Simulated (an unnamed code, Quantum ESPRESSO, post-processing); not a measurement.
# NaF(001): dielectric constant from slabs in a field, part 2 of 2

How well do thin films like NaF(001), 5 layers screen a field, with the ions clamped and free?

Quantum ESPRESSO 7.5; plane-wave DFT, PBE, GBRV ultrasoft pseudopotentials; geometry by the unnamed code with PAW datasets.

So far. Step 12 (Relaxed-ion response of the slab in a field, 5 layers): ε = 0.1000 / 0.0223 = 4.49.

### Step 14. Ground state, 9 layers: no field

Level of this step: plane-wave DFT, PBE, GBRV ultrasoft pseudopotentials (Quantum ESPRESSO 7.5).

n9.f0.in

```
&control
  prefix = 'n9.f0'
  outdir = './out'
  pseudo_dir = './pseudo'
  calculation = 'scf'
  tprnfor = .true.
  tefield = .true.
  dipfield = .true.
/
&system
  ibrav = 0
  nat = 18
  ntyp = 2
  ecutwfc = 40
  ecutrho = 200
  occupations = 'fixed'
  edir = 3
  emaxpos = 0.97
  eopreg = 0.04
  eamp = 0.0
/
&electrons
  conv_thr = 1e-10
  mixing_beta = 0.5
  electron_maxstep = 120
/
ATOMIC_SPECIES
  Na  22.9898  na_pbe_v1.5.uspp.F.UPF
  F   18.9984  f_pbe_v1.4.uspp.F.UPF
CELL_PARAMETERS angstrom
  3.32340187160000 0.00000000000000 0.00000000000000
  0.00000000000000 3.32340187160000 0.00000000000000
  0.00000000000000 0.00000000000000 34.80000000000000
ATOMIC_POSITIONS crystal
  Na  -0.000000000000 0.000000000000 0.230329923479
  F   0.500000000000 0.500000000000 0.229598094723
  Na  0.500000000000 0.500000000000 0.297257914413
  F   -0.000000000000 0.000000000000 0.297382703715
  Na  -0.000000000000 0.000000000000 0.364902908118
  F   0.500000000000 0.500000000000 0.364878442130
  Na  0.500000000000 0.500000000000 0.432442018779
  F   -0.000000000000 0.000000000000 0.432447180362
  Na  0.000000000000 0.000000000000 0.499999992512
  F   0.500000000000 0.500000000000 0.500000007247
  Na  0.500000000000 0.500000000000 0.567557966318
  F   0.000000000000 0.000000000000 0.567552834023
  Na  0.000000000000 0.000000000000 0.635097076587
  F   0.500000000000 0.500000000000 0.635121572654
  Na  0.500000000000 0.500000000000 0.702742071910
  F   0.000000000000 0.000000000000 0.702617308868
  Na  0.000000000000 0.000000000000 0.769670056458
  F   0.500000000000 0.500000000000 0.770401927705
K_POINTS automatic
  8 8 1 0 0 0
```

Started as:

```bash
$ OMP_NUM_THREADS=1 mpirun -n 8 pw.x -nk 4 -in n9.f0.in > n9.f0.out
```

This step gave:

- free energy: -17657.3777 eV
- dipole along the normal: 0 e·Å
- valence top, on the run's zero: -2.332 eV

### Step 15. Electrostatic potential, 9 layers

n9.f0.pot.in

```
&inputpp
  prefix = 'n9.f0'
  outdir = './out'
  filplot = 'n9.f0.pot.dat'
  plot_num = 11
/
```

Started as:

```bash
$ OMP_NUM_THREADS=1 mpirun -n 8 pp.x -in n9.f0.pot.in > n9.f0.pot.out
```

Numbers from this step:

* slope of the potential above: -2.84e-5 eV/Å
* upper vacuum line continued to the top atoms, over the valence top: 6.803 eV
* slope of the potential below: 1.34e-5 eV/Å
* lower vacuum line continued to the bottom atoms, over the valence top: 6.803 eV
* vacuum level at the upper face over the valence top of the mesh: 6.803 eV
* vacuum level at the lower face over the valence top of the mesh: 6.803 eV

### Step 16. Ground state, 9 layers: field 0.1 V/Å

n9.f1.in is the input of step 14 with these lines changed:

```diff
@@ -1,3 +1,3 @@
 &control
-  prefix = 'n9.f0'
+  prefix = 'n9.f1'
   outdir = './out'
@@ -19,3 +19,3 @@
   eopreg = 0.04
-  eamp = 0.0
+  eamp = 0.00194469
 /
```

Started as:

```bash
$ OMP_NUM_THREADS=1 mpirun -n 8 pw.x -nk 4 -in n9.f1.in > n9.f1.out
```

Numbers from this step:

| Item | Value |
| --- | --- |
| free energy | -17657.3808 eV |
| dipole along the normal | 0.06167 e·Å |
| valence top, on the run's zero | -1.820 eV |

### Step 17. Potential by pp.x, 9 layers

n9.f1.pot.in

```
&inputpp
  prefix = 'n9.f1'
  outdir = './out'
  filplot = 'n9.f1.pot.dat'
  plot_num = 11
/
```

Started as:

```bash
$ OMP_NUM_THREADS=1 mpirun -n 8 pp.x -in n9.f1.pot.in > n9.f1.pot.out
```

Read from the output:

* slope of the potential above: 0.09997 eV/Å
* upper vacuum line continued to the top atoms, over the valence top: 6.752 eV
* slope of the potential below: 0.1000 eV/Å
* lower vacuum line continued to the bottom atoms, over the valence top: 5.880 eV

The slope in the vacuum is 0.100 eV/Å for an applied 0.10 V/Å, as it should be.

### Step 18. Clamped-ion dielectric constant from the field inside the slab, 9 layers

Read from the output:

| Quantity | Value |
| --- | --- |
| change of slope in the vacuum | 0.10000 eV/Å |
| polarisability a cell | 8.880 Å³ |
| sheet polarisability 4πα/A | 10.10 Å |
| change of slope inside | 0.05367 eV/Å |
| dielectric constant | 1.863 |

Running mean over one layer period, set to zero at the slab's centre. Table of change of the potential energy, second field less first by z:

| z (Å) | change of the potential energy, second field less first (eV) |
| --- | --- |
| 0 | -0.365 |
| 2 | -1.03 |
| 4 | -0.834 |
| 6 | -0.639 |
| 8 | -0.502 |
| 10 | -0.397 |
| 12 | -0.290 |
| 14 | -0.182 |
| 16 | -0.0751 |
| 18 | 0.0322 |
| 20 | 0.140 |
| 22 | 0.247 |
| 24 | 0.354 |
| 26 | 0.460 |
| 28 | 0.574 |
| 30 | 0.756 |
| 32 | 0.955 |
| 34 | 0.396 |

ε = 0.1000 / 0.0537 = 1.86.

### Step 19. By thickness

Table of sheet polarisability 4πα/A by layers:

| layers | sheet polarisability 4πα/A (Å) |
| --- | --- |
| 5.00 | 5.75 |
| 9.00 | 10.1 |

The dielectric constant stays at 1.86 for layers from 5 to 9.

### Step 20. Self-consistent run, 5 layers, with eopreg = 0.01

How much does a setting matter? One run is repeated with a change.

n5.f1.w0.in

```
&control
  prefix = 'n5.f1.w0'
  outdir = './out'
  pseudo_dir = './pseudo'
  calculation = 'scf'
  tprnfor = .true.
  tefield = .true.
  dipfield = .true.
/
&system
  ibrav = 0
  nat = 10
  ntyp = 2
  ecutwfc = 40
  ecutrho = 200
  occupations = 'fixed'
  edir = 3
  emaxpos = 0.97
  eopreg = 0.01
  eamp = 0.00194469
/
&electrons
  conv_thr = 1e-10
  mixing_beta = 0.5
  electron_maxstep = 120
/
ATOMIC_SPECIES
  Na  22.9898  na_pbe_v1.5.uspp.F.UPF
  F   18.9984  f_pbe_v1.4.uspp.F.UPF
CELL_PARAMETERS angstrom
  3.32340187160000 0.00000000000000 0.00000000000000
  0.00000000000000 3.32340187160000 0.00000000000000
  0.00000000000000 0.00000000000000 25.40000000000000
ATOMIC_POSITIONS crystal
  Na  -0.000000000000 0.000000000000 0.315643956391
  F   0.500000000000 0.500000000000 0.314643257751
  Na  0.500000000000 0.500000000000 0.407349630328
  F   -0.000000000000 0.000000000000 0.407508276429
  Na  0.000000000000 0.000000000000 0.499999995190
  F   0.500000000000 0.500000000000 0.500000004652
  Na  0.500000000000 0.500000000000 0.592650361079
  F   0.000000000000 0.000000000000 0.592491731327
  Na  0.000000000000 0.000000000000 0.684356030873
  F   0.500000000000 0.500000000000 0.685356755981
K_POINTS automatic
  8 8 1 0 0 0
```

Started as:

```bash
$ OMP_NUM_THREADS=1 mpirun -n 8 pw.x -nk 4 -in n5.f1.w0.in > n5.f1.w0.out
```

Beside the run it was changed from:

| quantity | this run | unchanged run | difference |
| --- | --- | --- | --- |
| dipole along the normal (e·Å) | 0.03508 | 0.03508 | 0 |
| free energy (eV) | -9809.493 | -9809.493 | -1.4e-7 |
| SCF iterations | 12 | 14 |  |

The free energy moves by -1.4e-05 meV an atom.

The physical values in this table stay within 0.05 %.

### Step 21. Self-consistent run, 5 layers, with no tefield

One more run, with a changed input.

n5.f1.bad.in

```
&control
  prefix = 'n5.f1.bad'
  outdir = './out'
  pseudo_dir = './pseudo'
  calculation = 'scf'
  tprnfor = .true.
  dipfield = .true.
/
&system
  ibrav = 0
  nat = 10
  ntyp = 2
  ecutwfc = 40
  ecutrho = 200
  occupations = 'fixed'
  edir = 3
  emaxpos = 0.97
  eopreg = 0.04
  eamp = 0.00194469
/
&electrons
  conv_thr = 1e-10
  mixing_beta = 0.5
  electron_maxstep = 50
/
ATOMIC_SPECIES
  Na  22.9898  na_pbe_v1.5.uspp.F.UPF
  F   18.9984  f_pbe_v1.4.uspp.F.UPF
CELL_PARAMETERS angstrom
  3.32340187160000 0.00000000000000 0.00000000000000
  0.00000000000000 3.32340187160000 0.00000000000000
  0.00000000000000 0.00000000000000 25.40000000000000
ATOMIC_POSITIONS crystal
  Na  -0.000000000000 0.000000000000 0.315643956391
  F   0.500000000000 0.500000000000 0.314643257751
  Na  0.500000000000 0.500000000000 0.407349630328
  F   -0.000000000000 0.000000000000 0.407508276429
  Na  0.000000000000 0.000000000000 0.499999995190
  F   0.500000000000 0.500000000000 0.500000004652
  Na  0.500000000000 0.500000000000 0.592650361079
  F   0.000000000000 0.000000000000 0.592491731327
  Na  0.000000000000 0.000000000000 0.684356030873
  F   0.500000000000 0.500000000000 0.685356755981
K_POINTS automatic
  8 8 1 0 0 0
```

Started as:

```bash
$ OMP_NUM_THREADS=1 mpirun -n 8 pw.x -nk 4 -in n5.f1.bad.in > n5.f1.bad.out
```

Residual by cycle:

cycle, log10 residual and a bar from the least value:
```
        1        0.1 ##############################
        2       -0.5 ############################
        3       -1.7 #########################
        4       -2.3 #######################
        5       -4.2 #################
        6       -3.4 ####################
        7       -4.0 ##################
        8       -4.8 ################
        9       -6.9 #########
       10       -9.1 ###
       11       -8.1 ######
       12      -10.2
```

The setting was moved on purpose (tefield left out, which switches off the field and the dipole correction alike), yet the run converged, and its energy lies within 1 meV an atom of the base run's, at the same geometry.

Beside the run it was changed from:

| quantity | this run | unchanged run | difference |
| --- | --- | --- | --- |
| free energy (eV) | -9809.491 | -9809.493 | 0.0018 |
| SCF iterations | 12 | 14 |  |

The free energy moves by +0.18 meV an atom.

### Step 22. Worked from the printed numbers

A slab of thickness t takes t(1 − 1/ε) off the field's path. Four layers: (10.103 − 5.747) / 9.404 = 0.4632, so ε = 1/(1 − 0.4632) = 1.86.

### Step 23. What came out

- clamped-ion dielectric constant, 5 layers: 1.86
- clamped-ion dielectric constant, 9 layers: 1.86
- relaxed-ion value, 5 layers, two rough readings (polarisability, inner slope): 7.0, 4.5
- sheet polarisability, 5 layers: 5.75 Å
- sheet polarisability, 9 layers: 10.1 Å

The electronic dielectric constant inside comes to 1.86; with the ions free five layers give only rough readings (PBE, GBRV ultrasoft). Four more layers add 9.40 Å and 4.36 Å of sheet polarisability; 1 − 1/ε = 0.463 then gives ε = 1.86 for the interior, free of the surfaces. With the ions free 4πα/A grows from 5.75 to 10.64 Å. At the thickness that the clamped run implies, 12.41 Å, this is ε = 7.0, with the answer of the surface ions in it; the slope of the inner potential gives 4.5, but that slope is small and hangs on the window of the fit. The cubic lattice constant was set to 4.70 Å, near the PBE value. These functionals tend to put the electronic constant too high, and five layers have little bulk-like interior. Neither relaxed-ion reading is the bulk's static constant.

[Logs are printed without paths, hosts, clocks, repeated set-up lines and the standing remarks that a program may print on its own settings, such as how far it seeks lower states.]

[Hosts, paths, dates, database ids (printed as entryN), source tags and the programs' standing remarks are cut or masked in the printed files.]

[Maps of the electrostatic potential energy from the unnamed code leave out the sawtooth potential of an applied field or a dipole correction, so their vacuum need not be flat; planar profiles and work functions include it.]
